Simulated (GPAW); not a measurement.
# V2NO2 MXene monolayer: work function by functional and basis

How far do functional and basis move the work function of V2NO2 MXene monolayer?

Calculated with GPAW 26.7.0; GPAW, PAW setups; layer in a repeated cell with vacuum, relaxation of atoms and in-plane cell, in the first sound run; inputs show where later runs differ.

**1. Starting point**

The cell holds 5 atoms: 2 O, 2 V and 1 N. Its edges and angles: a = 2.941 Å, b = 2.941 Å, c = 20.572 Å, α = 90.0°, β = 90.0°, γ = 120.0°. Vacuum lies along c.

**2. Relaxing the atoms**

The atoms are relaxed first, since the surface dipole, and with it the work function, follows the positions of the outer layers.

The input, run.py:

```python
import json
import numpy as np
from ase import Atoms
from ase.filters import FrechetCellFilter
from ase.optimize import BFGS
from gpaw import GPAW, PW

slab = Atoms(
    ['O', 'V', 'N', 'V', 'O'],
    positions=[
        [-0.00000, 1.69779, 8.00000],
        [1.47033, 0.84889, 9.12556],
        [0.00000, 0.00000, 10.28587],
        [-0.00000, 1.69779, 11.44617],
        [1.47033, 0.84889, 12.57173]],
    cell=[[2.94065, 0.0, 0.0], [-1.47033, 2.54668, 0.0], [0.0, 0.0, 20.5717]],
    pbc=[True, True, True],
    magmoms=[0.0, 2.0, 0.0, 2.0, 0.0])

slab.calc = GPAW(mode=PW(600), xc='PBE', kpts={'size': (12, 12, 1), 'gamma': True},
                 occupations={'name': 'fermi-dirac', 'width': 0.05}, nbands='160%',
                 convergence={'density': 1e-05}, maxiter=200,
                 symmetry={'tolerance': 1e-3}, txt='slab.txt')
result = {}
# The in-plane cell is free; stress needs a cell that repeats along all three vectors
path = []
opt = BFGS(FrechetCellFilter(slab, mask=[1, 1, 0, 0, 0, 1]), maxstep=0.2)
opt.attach(lambda: path.append((slab.get_potential_energy(), slab.positions.tolist(), slab.get_forces().tolist())))
result['relaxed'] = bool(opt.run(fmax=0.02, steps=45))
result['path'] = path
result['cell'] = slab.cell.tolist()
print('in-plane lattice', slab.cell.cellpar().round(4)[[0, 1, 5]])
energy = slab.get_potential_energy()
fermi = slab.calc.get_fermi_level()
v = slab.calc.get_electrostatic_potential().mean((0, 1)) - fermi
n = slab.calc.get_pseudo_density().mean((0, 1))
L = slab.cell[2, 2]
z = np.arange(len(v)) * L / len(v)
low, high = slab.positions[:, 2].min(), slab.positions[:, 2].max()
below, above = np.interp([low - 5.8, high + 5.8], z, v)
slopes = [np.interp(x, z, np.gradient(v, z)) for x in (low - 5.8, high + 5.8)]
eps = np.array([[slab.calc.get_eigenvalues(k, s) for k in range(len(slab.calc.get_ibz_k_points()))]
                for s in range(slab.calc.get_number_of_spins())]) - fermi
top, bottom = eps[eps < 0].max(), eps[eps > 0].min()
dipole = slab.get_dipole_moment()[2]
print(f'energy {energy:.4f} eV, Fermi level {fermi:.4f} eV, dipole {dipole:.5f} e A')
print(f'potential 5.8 A off the faces, from the Fermi level: lower {below:.4f} eV, upper {above:.4f} eV')
print(f'slope of the potential there: lower {slopes[0]:.5f}, upper {slopes[1]:.5f} eV/A')
print(f'nearest levels on the mesh: {top:.4f} and {bottom:.4f} eV')
print('magnetic moment', round(slab.get_magnetic_moment(), 3))
result.update(energy=energy, fermi=fermi, dipole=dipole, below=below, above=above, slopes=slopes, edges=[top, bottom],
              z=z.tolist(), v=v.tolist(), n=n.tolist(), positions=slab.positions.tolist(),
              forces=slab.get_forces(apply_constraint=False).tolist(), moments=slab.get_magnetic_moments().tolist())
json.dump(result, open('result.json', 'w'))
```

On the command line:

```bash
$ OMP_NUM_THREADS=1 OPENBLAS_NUM_THREADS=1 python run.py
```

Log:

```text
Step          Energy          fmax
BFGS:    0      -43.566552        1.890126
BFGS:    1      -43.710572        1.344864
BFGS:    2      -43.827666        0.508599
BFGS:    3      -43.834081        0.346297
BFGS:    4      -43.834555        0.163657
BFGS:    5      -43.828039        0.060728
BFGS:    6      -43.825129        0.032227
BFGS:    7      -43.824157        0.039094
BFGS:    8      -43.821092        0.052463
BFGS:    9      -43.819415        0.045208
BFGS:   10      -43.818428        0.019605
in-plane lattice [  2.8747   2.8747 120.0001]
energy -43.7978 eV, Fermi level -1.3666 eV, dipole 0.00038 e A
potential 5.8 A off the faces, from the Fermi level: lower 6.2990 eV, upper 6.2967 eV
slope of the potential there: lower 0.00004, upper 0.00098 eV/A
nearest levels on the mesh: -0.0084 and 0.0149 eV
magnetic moment 0.002
```

The job ended after 34 min (1 thread of Arm Neoverse V1, shared host; peak memory 0.53 GiB).

Numbers from this step:

| Quantity | Value |
| --- | --- |
| dipole along the normal | 3.78e-4 e·Å |
| levels nearest the Fermi level on the mesh | -0.008394, 0.01486 eV from the Fermi level |
| site moments | 5.74e-7, 0.001047, 6.23e-6, 0.001047, 5.74e-7 μB |
| sum of the site moments | 0 μB |

The electrostatic potential energy of an electron (without an applied field's), less the Fermi level, planar mean oscillates, so the rows of the table below give means over windows of 1.37 Å about each position, cut where the curve ends. Its maxima inside the range that stand out by 2 % of the span (Å: eV): 8.5: -10.4, 9.9: -8.73, 10.7: -8.73, 12.1: -10.4. Its minima: 8.1: -13.2, 9.1: -19.6, 10.3: -16.0, 11.5: -19.6, 12.4: -13.2.

The electrostatic potential energy of an electron (without an applied field's), less the Fermi level, planar mean by z; means over each step:

```csv
z (Å),"electrostatic potential energy of an electron (without an applied field's), less the Fermi level, planar mean (eV)"
0.69,6.30
2.06,6.30
3.43,6.30
4.79,6.30
6.17,6.24
7.54,-0.707
8.91,-14.8
10.28,-11.2
11.65,-14.7
13.02,-1.01
14.39,6.23
15.76,6.29
17.12,6.30
18.50,6.30
19.86,6.30
```

The pseudo valence density, planar mean oscillates, so the rows of the table below give means over windows of 1.11 Å about each position, cut where the curve ends. Its maxima inside the range that stand out by 2 % of the span (Å: e/Å³): 8.1: 1.05, 9.1: 2.11, 10.3: 0.830, 11.5: 2.11, 12.5: 1.05. Its minima: 8.6: 0.895, 9.8: 0.654, 10.8: 0.654, 12.0: 0.895.

Table of pseudo valence density, planar mean by z; means over each step:

z (Å), pseudo valence density, planar mean (e/Å³) and a bar:
```
     4.99       0.00 
     6.10       0.00 
     7.21       0.18 ####
     8.32       1.02 #####################
     9.43       1.29 ###########################
    10.54       0.79 ################
    11.65       1.45 ##############################
    12.76       0.66 ##############
    13.87       0.03 #
    14.98       0.00 
    16.09       0.00
```

The relaxation lowered the energy of the cell by 0.245 eV (energies extrapolated to zero smearing; the optimiser's log prints free energies). The largest force left on a free atom is 0.020 eV/Å.

**3. Plane waves, PBE**

The work function is the vacuum plateau of the electrostatic potential less the Fermi level; a dipole layer lets the two faces have plateaus of their own.

This step: GPAW, PAW setups; slab in vacuum (GPAW 26.7.0).

The cell differs from the one that the last finished run ended in (c 20.572 → 20.398 Å).

run.py: that of step 2 with these lines changed.

```diff
@@ -3,4 +3,2 @@
 from ase import Atoms
-from ase.filters import FrechetCellFilter
-from ase.optimize import BFGS
 from gpaw import GPAW, PW
@@ -10,24 +8,17 @@
     positions=[
-        [-0.00000, 1.69779, 8.00000],
-        [1.47033, 0.84889, 9.12556],
-        [0.00000, 0.00000, 10.28587],
-        [-0.00000, 1.69779, 11.44617],
-        [1.47033, 0.84889, 12.57173]],
-    cell=[[2.94065, 0.0, 0.0], [-1.47033, 2.54668, 0.0], [0.0, 0.0, 20.5717]],
-    pbc=[True, True, True],
+        [-0.00000, 1.65970, 8.00000],
+        [1.43735, 0.82985, 9.01416],
+        [-0.00000, -0.00000, 10.19916],
+        [-0.00000, 1.65970, 11.38414],
+        [1.43735, 0.82985, 12.39831]],
+    cell=[[2.87468, -0.0, 0.0], [-1.43735, 2.48955, 0.0], [0.0, 0.0, 20.3983]],
+    pbc=[True, True, False],
     magmoms=[0.0, 2.0, 0.0, 2.0, 0.0])
 
-slab.calc = GPAW(mode=PW(600), xc='PBE', kpts={'size': (12, 12, 1), 'gamma': True},
+slab.calc = GPAW(mode=PW(500), xc='PBE', kpts={'size': (12, 12, 1), 'gamma': True},
                  occupations={'name': 'fermi-dirac', 'width': 0.05}, nbands='160%',
                  convergence={'density': 1e-05}, maxiter=200,
+                 poissonsolver={'dipolelayer': 'xy'},
                  symmetry={'tolerance': 1e-3}, txt='slab.txt')
 result = {}
-# The in-plane cell is free; stress needs a cell that repeats along all three vectors
-path = []
-opt = BFGS(FrechetCellFilter(slab, mask=[1, 1, 0, 0, 0, 1]), maxstep=0.2)
-opt.attach(lambda: path.append((slab.get_potential_energy(), slab.positions.tolist(), slab.get_forces().tolist())))
-result['relaxed'] = bool(opt.run(fmax=0.02, steps=45))
-result['path'] = path
-result['cell'] = slab.cell.tolist()
-print('in-plane lattice', slab.cell.cellpar().round(4)[[0, 1, 5]])
 energy = slab.get_potential_energy()
```

Log:

```text
energy -42.6827 eV, Fermi level -1.3514 eV, dipole 0.00003 e A
potential 5.8 A off the faces, from the Fermi level: lower 6.3315 eV, upper 6.3288 eV
slope of the potential there: lower -0.00099, upper 0.00099 eV/A
nearest levels on the mesh: -0.0038 and 0.0003 eV
magnetic moment 0.465
```

The job ended after 2.4 min (1 thread; peak memory 0.29 GiB).

This step gave:

| Item | Value |
| --- | --- |
| dipole along the normal | 3.38e-5 e·Å |
| levels nearest the Fermi level on the mesh | -0.003809, 2.51e-4 eV from the Fermi level |
| upper work function | 6.329 eV |
| lower work function | 6.331 eV |
| site moments | -0.002663, 0.2210, -0.001707, 0.2210, -0.002663 μB |
| sum of the site moments | 0.4350 μB |

The electrostatic potential energy of an electron (without an applied field's), less the Fermi level, planar mean oscillates, so the rows of the table below give means over windows of 1.32 Å about each position, cut where the curve ends. Its maxima inside the range that stand out by 2 % of the span (Å: eV): 8.4: -10.4, 9.7: -8.66, 10.7: -8.66, 12.0: -10.4. Its minima: 8.0: -13.1, 9.0: -19.5, 10.2: -16.1, 11.4: -19.5, 12.4: -13.1.

Table of electrostatic potential energy of an electron (without an applied field's), less the Fermi level, planar mean by z; means over each step:

```csv
z (Å),"electrostatic potential energy of an electron (without an applied field's), less the Fermi level, planar mean (eV)"
0.66,6.33
1.98,6.33
3.30,6.33
4.62,6.33
5.94,6.29
7.26,2.06
8.58,-14.5
9.90,-12.2
11.22,-14.5
12.54,-5.80
13.86,6.03
15.18,6.32
16.50,6.33
17.82,6.33
19.14,6.33
```

The pseudo valence density, planar mean oscillates, so the rows of the table below give means over windows of 1.04 Å about each position, cut where the curve ends. Its maxima inside the range that stand out by 2 % of the span (Å: e/Å³): 8.1: 1.03, 9.1: 2.08, 10.2: 0.825, 11.3: 2.08, 12.3: 1.03. Its minima: 8.3: 0.903, 9.6: 0.665, 10.8: 0.665, 12.1: 0.903.

Table of pseudo valence density, planar mean by z; means over each step:

```csv
z (Å),"pseudo valence density, planar mean (e/Å³)"
4.68,2.2e-5
5.72,8.0e-4
6.76,0.0445
7.80,0.723
8.84,1.47
9.88,0.808
10.92,1.16
11.96,1.19
13.00,0.376
14.04,0.00928
15.08,1.9e-4
```

Site moment by atom:

```csv
atom,site moment (μB)
O1,-0.003
V2,0.221
N3,-0.002
V4,0.221
O5,-0.003
```

Force by atom:

```csv
atom,x (eV/Å),y (eV/Å),z (eV/Å),size
O1,0.0000,0.0000,-0.0675,0.0675
V2,0.0000,0.0000,-0.0811,0.0811
N3,0.0000,0.0000,0.0000,0.0000
V4,0.0000,0.0000,0.0811,0.0811
O5,0.0000,0.0000,0.0675,0.0675
```

The potential is flat to 9.9e-4 eV/Å where it is read, so the vacuum is wide enough.

**4. Self-consistent run: xc = "vdW-DF2"**

The same geometry under vdW-DF2, to see how far the functional moves the levels against the vacuum (the van der Waals functionals take revPBE setups).

run.py: that of step 3 with these lines changed.

```diff
@@ -17,3 +17,3 @@
 
-slab.calc = GPAW(mode=PW(500), xc='PBE', kpts={'size': (12, 12, 1), 'gamma': True},
+slab.calc = GPAW(mode=PW(500), xc='vdW-DF2', kpts={'size': (12, 12, 1), 'gamma': True},
                  occupations={'name': 'fermi-dirac', 'width': 0.05}, nbands='160%',
```

Log:

```text
energy -158.4828 eV, Fermi level -1.7765 eV, dipole 0.00003 e A
potential 5.8 A off the faces, from the Fermi level: lower 6.8894 eV, upper 6.8867 eV
slope of the potential there: lower -0.00102, upper 0.00102 eV/A
nearest levels on the mesh: -0.0020 and 0.0085 eV
magnetic moment 0.459
```

It took 2.9 min on 1 thread; peak memory 0.43 GiB.

This step gave:

```
dipole along the normal                    : 3.04e-5 e·Å
levels nearest the Fermi level on the mesh : -0.001979, 0.008518 eV from the Fermi level
upper work function                        : 6.887 eV
lower work function                        : 6.889 eV
site moments                               : -0.001435, 0.2187, -0.001568, 0.2187, -0.001435 μB
sum of the site moments                    : 0.4330 μB
```

The electrostatic potential energy of an electron (without an applied field's), less the Fermi level, planar mean oscillates, so the rows of the table below give means over windows of 1.32 Å about each position, cut where the curve ends. Its maxima inside the range that stand out by 2 % of the span (Å: eV): 8.4: -10.2, 9.7: -8.69, 10.7: -8.69, 12.0: -10.2. Its minima: 8.0: -12.8, 9.0: -19.5, 10.2: -16.0, 11.4: -19.5, 12.4: -12.8.

Electrostatic potential energy of an electron (without an applied field's), less the Fermi level, planar mean against z; means over each step:

z (Å), electrostatic potential energy of an electron (without an applied field's), less the Fermi level, planar mean (eV) and a bar from the least value:
```
     0.66        6.9 ##############################
     1.98        6.9 ##############################
     3.30        6.9 ##############################
     4.62        6.9 ##############################
     5.94        6.8 ##############################
     7.26        2.5 ########################
     8.58      -14.4 
     9.90      -12.2 ###
    11.22      -14.5 
    12.54       -5.5 #############
    13.86        6.5 ##############################
    15.18        6.9 ##############################
    16.50        6.9 ##############################
    17.82        6.9 ##############################
    19.14        6.9 ##############################
```

The pseudo valence density, planar mean oscillates, so the rows of the table below give means over windows of 1.04 Å about each position, cut where the curve ends. Its maxima inside the range that stand out by 2 % of the span (Å: e/Å³): 8.1: 1.04, 9.1: 2.08, 10.2: 0.830, 11.3: 2.08, 12.3: 1.04. Its minima: 8.3: 0.903, 9.6: 0.661, 10.8: 0.661, 12.1: 0.903.

The pseudo valence density, planar mean by z; means over each step:

z (Å), pseudo valence density, planar mean (e/Å³) and a bar:
```
     4.68       0.00 
     5.72       0.00 
     6.76       0.05 #
     7.80       0.72 ###############
     8.84       1.47 ##############################
     9.88       0.81 #################
    10.92       1.16 ########################
    11.96       1.19 ########################
    13.00       0.38 ########
    14.04       0.01 
    15.08       0.00 
    16.12       0.00
```

Force by atom:

```csv
atom,x (eV/Å),y (eV/Å),z (eV/Å),size
O1,0.000,0.000,-0.079,0.079
V2,0.000,0.000,-0.820,0.820
N3,0.000,0.000,0.000,0.000
V4,0.000,0.000,0.820,0.820
O5,0.000,0.000,0.079,0.079
```

The upper face's work function is 6.887 eV, against 6.329 eV in the first plane-wave PBE run at this geometry.

**5. OptPBE vdW: xc = "optPBE-vdW"**

The same geometry under optPBE-vdW, to see how far the functional moves the levels against the vacuum (the van der Waals functionals take revPBE setups).

run.py: that of step 4 with these lines changed.

```diff
@@ -17,3 +17,3 @@
 
-slab.calc = GPAW(mode=PW(500), xc='vdW-DF2', kpts={'size': (12, 12, 1), 'gamma': True},
+slab.calc = GPAW(mode=PW(500), xc='optPBE-vdW', kpts={'size': (12, 12, 1), 'gamma': True},
                  occupations={'name': 'fermi-dirac', 'width': 0.05}, nbands='160%',
```

Log:

```text
energy -65.2936 eV, Fermi level -1.5904 eV, dipole 0.00003 e A
potential 5.8 A off the faces, from the Fermi level: lower 6.6225 eV, upper 6.6199 eV
slope of the potential there: lower -0.00102, upper 0.00102 eV/A
nearest levels on the mesh: -0.0160 and 0.0007 eV
magnetic moment 0.45
```

Run time: 2.6 min. Hardware: 1 thread; peak memory 0.43 GiB.

This step gave:

```
dipole along the normal                    : 3.20e-5 e·Å
levels nearest the Fermi level on the mesh : -0.01604, 6.75e-4 eV from the Fermi level
upper work function                        : 6.620 eV
lower work function                        : 6.623 eV
site moments                               : -0.002930, 0.2154, -0.001989, 0.2154, -0.002930 μB
sum of the site moments                    : 0.4230 μB
```

The upper face's work function is 6.620 eV, against 6.329 eV in the first plane-wave PBE run at this geometry.

**6. Self-consistent run: xc = "RPBE"**

The same geometry under RPBE, to see how far the functional moves the levels against the vacuum.

run.py: that of step 5 with these lines changed.

```diff
@@ -17,3 +17,3 @@
 
-slab.calc = GPAW(mode=PW(500), xc='optPBE-vdW', kpts={'size': (12, 12, 1), 'gamma': True},
+slab.calc = GPAW(mode=PW(500), xc='RPBE', kpts={'size': (12, 12, 1), 'gamma': True},
                  occupations={'name': 'fermi-dirac', 'width': 0.05}, nbands='160%',
```

Log:

```text
energy -40.3682 eV, Fermi level -1.2172 eV, dipole 0.00003 e A
potential 5.8 A off the faces, from the Fermi level: lower 6.1921 eV, upper 6.1894 eV
slope of the potential there: lower -0.00098, upper 0.00098 eV/A
nearest levels on the mesh: -0.0040 and 0.0019 eV
magnetic moment 0.519
```

Elapsed: 2.4 min, on 1 thread; peak memory 0.29 GiB.

Numbers from this step:

```
dipole along the normal                    : 3.36e-5 e·Å
levels nearest the Fermi level on the mesh : -0.003997, 0.001925 eV from the Fermi level
upper work function                        : 6.189 eV
lower work function                        : 6.192 eV
site moments                               : -0.003895, 0.2489, -0.002685, 0.2489, -0.003895 μB
sum of the site moments                    : 0.4873 μB
```

The upper face's work function is 6.189 eV, against 6.329 eV in the first plane-wave PBE run at this geometry.

**7. Self-consistent run: xc = "LDA"**

The same geometry under LDA, to see how far the functional moves the levels against the vacuum.

run.py: that of step 6 with these lines changed.

```diff
@@ -17,3 +17,3 @@
 
-slab.calc = GPAW(mode=PW(500), xc='RPBE', kpts={'size': (12, 12, 1), 'gamma': True},
+slab.calc = GPAW(mode=PW(500), xc='LDA', kpts={'size': (12, 12, 1), 'gamma': True},
                  occupations={'name': 'fermi-dirac', 'width': 0.05}, nbands='160%',
```

Log:

```text
energy -47.6843 eV, Fermi level -1.6980 eV, dipole 0.00003 e A
potential 5.8 A off the faces, from the Fermi level: lower 6.6797 eV, upper 6.6770 eV
slope of the potential there: lower -0.00101, upper 0.00101 eV/A
nearest levels on the mesh: -0.0110 and 0.0082 eV
magnetic moment 0.247
```

Wall time 2 min (1 thread); peak memory 0.28 GiB.

Numbers from this step:

* dipole along the normal: 3.43e-5 e·Å
* levels nearest the Fermi level on the mesh: -0.01096, 0.008245 eV from the Fermi level
* upper work function: 6.677 eV
* lower work function: 6.680 eV
* site moments: -9.20e-4, 0.1151, -1.30e-4, 0.1151, -9.20e-4 μB
* sum of the site moments: 0.2282 μB

The upper face's work function is 6.677 eV, against 6.329 eV in the first plane-wave PBE run at this geometry.

**8. Self-consistent run: xc = "revPBE"**

The same geometry under revPBE, to see how far the functional moves the levels against the vacuum.

run.py: that of step 7 with these lines changed.

```diff
@@ -17,3 +17,3 @@
 
-slab.calc = GPAW(mode=PW(500), xc='LDA', kpts={'size': (12, 12, 1), 'gamma': True},
+slab.calc = GPAW(mode=PW(500), xc='revPBE', kpts={'size': (12, 12, 1), 'gamma': True},
                  occupations={'name': 'fermi-dirac', 'width': 0.05}, nbands='160%',
```

Log:

```text
energy -40.7451 eV, Fermi level -1.2320 eV, dipole 0.00003 e A
potential 5.8 A off the faces, from the Fermi level: lower 6.1993 eV, upper 6.1966 eV
slope of the potential there: lower -0.00098, upper 0.00098 eV/A
nearest levels on the mesh: -0.0015 and 0.0026 eV
magnetic moment 0.507
```

The job ended after 2.3 min (1 thread; peak memory 0.29 GiB).

This step gave:

```yaml
dipole_along_the_normal: 3.37e-5 e·Å
levels_nearest_the_fermi_level_on_the_mesh: -0.001463, 0.002607 eV from the Fermi level
upper_work_function: 6.197 eV
lower_work_function: 6.199 eV
site_moments: -0.003576, 0.2424, -0.002433, 0.2424, -0.003576 μB
sum_of_the_site_moments: 0.4752 μB
```

The upper face's work function is 6.197 eV, against 6.329 eV in the first plane-wave PBE run at this geometry.

[end of part 1 of 2]

[Logs are printed without paths, hosts, clocks, repeated set-up lines and the standing remarks that a program may print on its own settings, such as how far it seeks lower states.]

[Hosts, paths, dates, database ids (printed as entryN), source tags and the programs' standing remarks are cut or masked in the printed files.]
